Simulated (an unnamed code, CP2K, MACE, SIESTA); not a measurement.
## Wurtzite SiC, size series (300 atoms): runs against a plane-wave reference

The cell holds 300 atoms: 150 Si and 150 C. Its edges and angles: a = 15.380 Å, b = 15.380 Å, c = 15.144 Å, α = 90.0°, β = 90.0°, γ = 120.0°. It derives from SiC (wurtzite), repeated 5×5×3. Wurtzite SiC (a = 3.076 Å, c = 5.048 Å), 5 x 5 x 3 conventional cells; every coordinate displaced by a Gaussian of 0.08 Å. Then every atom was moved at random, 0.03 Å r.m.s. a Cartesian component.

Geometry: as built.

The reference, a calculation:

* method: Kohn-Sham DFT, PBE, PAW, plane waves (unnamed code); cutoff 420 eV, Γ point, fermi-dirac smearing of 0.05 eV; PAW set soft_2
* r.m.s. force component: 2.894 eV/Å
* longest force: 24.99 eV/Å
* gap (highest filled to lowest empty level): 1.738 eV
* SCF cycles: 7
* time: 61 s on 8 threads of Arm Neoverse V1, shared host
* CPU time: 7.6 min

Q: Estimate the differences from the reference of each run.
- SIESTA PBE, DZP, shift 0.01 Ry, mesh 250 Ry (SIESTA 5.4.2; 4 MPI ranks)
- CP2K PBE, DZVP-MOLOPT-SR, 337/40 Ry, OT DIIS (CP2K 2026.2; 4 MPI ranks)
- SIESTA PBE, SZ, shift 0.02 Ry, mesh 250 Ry (SIESTA 5.4.2; 4 MPI ranks)
- MACE MP-0b2 small potential (MACE MP-0b2 small; 4 threads)
- CP2K PBE, SZV-MOLOPT-SR, 337/40 Ry, OT DIIS (CP2K 2026.2; 4 MPI ranks)

Differences are against the plane-wave reference, forces as r.m.s. over components; share is that over the reference's r.m.s. force, slope the least-squares factor from reference forces to these. Total energies of different programs have different zeros and aren't compared.

```csv
run,"Δ force, r.m.s. (meV/Å)",share (%),slope,Δ gap (eV),cores,CPU time,memory (GiB)
reference,-,-,-,-,8,7.6 min,6.2
"SIESTA PBE, DZP, shift 0.01 Ry, mesh 250 Ry",166,5.74,1.052,-0.0192,4,-,-
"CP2K PBE, DZVP-MOLOPT-SR, 337/40 Ry, OT DIIS",41.8,1.44,0.997,0.0386,4,-,-
"SIESTA PBE, SZ, shift 0.02 Ry, mesh 250 Ry (coarse)",1020,35.2,1.319,1.16,4,-,-
MACE MP-0b2 small potential,314,10.9,1.027,-,4,-,-
"CP2K PBE, SZV-MOLOPT-SR, 337/40 Ry, OT DIIS (coarse)",821,28.4,1.244,1.71,4,-,-
```

Rows marked coarse were listed beforehand as settings not expected to be converged; some can still land near the reference.

CPU time is summed over cores on a shared host, where runs went side by side, so it is rough.

The PBE runs in local orbitals, coarse settings apart, differ by 1.4 % (CP2K PBE, DZVP-MOLOPT-SR, 337/40 Ry, OT DIIS) to 5.7 % (SIESTA PBE, DZP, shift 0.01 Ry, mesh 250 Ry); basis, grid and potentials can all enter. Machine-learned potentials differ by 11 % (MACE MP-0b2 small potential); they were trained on other programs' data. Runs with settings chosen to be coarse differ by 28 % (CP2K PBE, SZV-MOLOPT-SR, 337/40 Ry, OT DIIS) to 35 % (SIESTA PBE, SZ, shift 0.02 Ry, mesh 250 Ry), their programs' other errors included. Machine-learned potentials mimic data converged in k, so the reference's own k-point error enters their differences. The electronic-structure runs sample only Γ, in a cell whose shortest periodic width is 13 Å.

[Logs are printed without paths, hosts, clocks, repeated set-up lines and the standing remarks that a program may print on its own settings, such as how far it seeks lower states.]

[Hosts, paths, dates, database ids (printed as entryN), source tags and the programs' standing remarks are cut or masked in the printed files.]
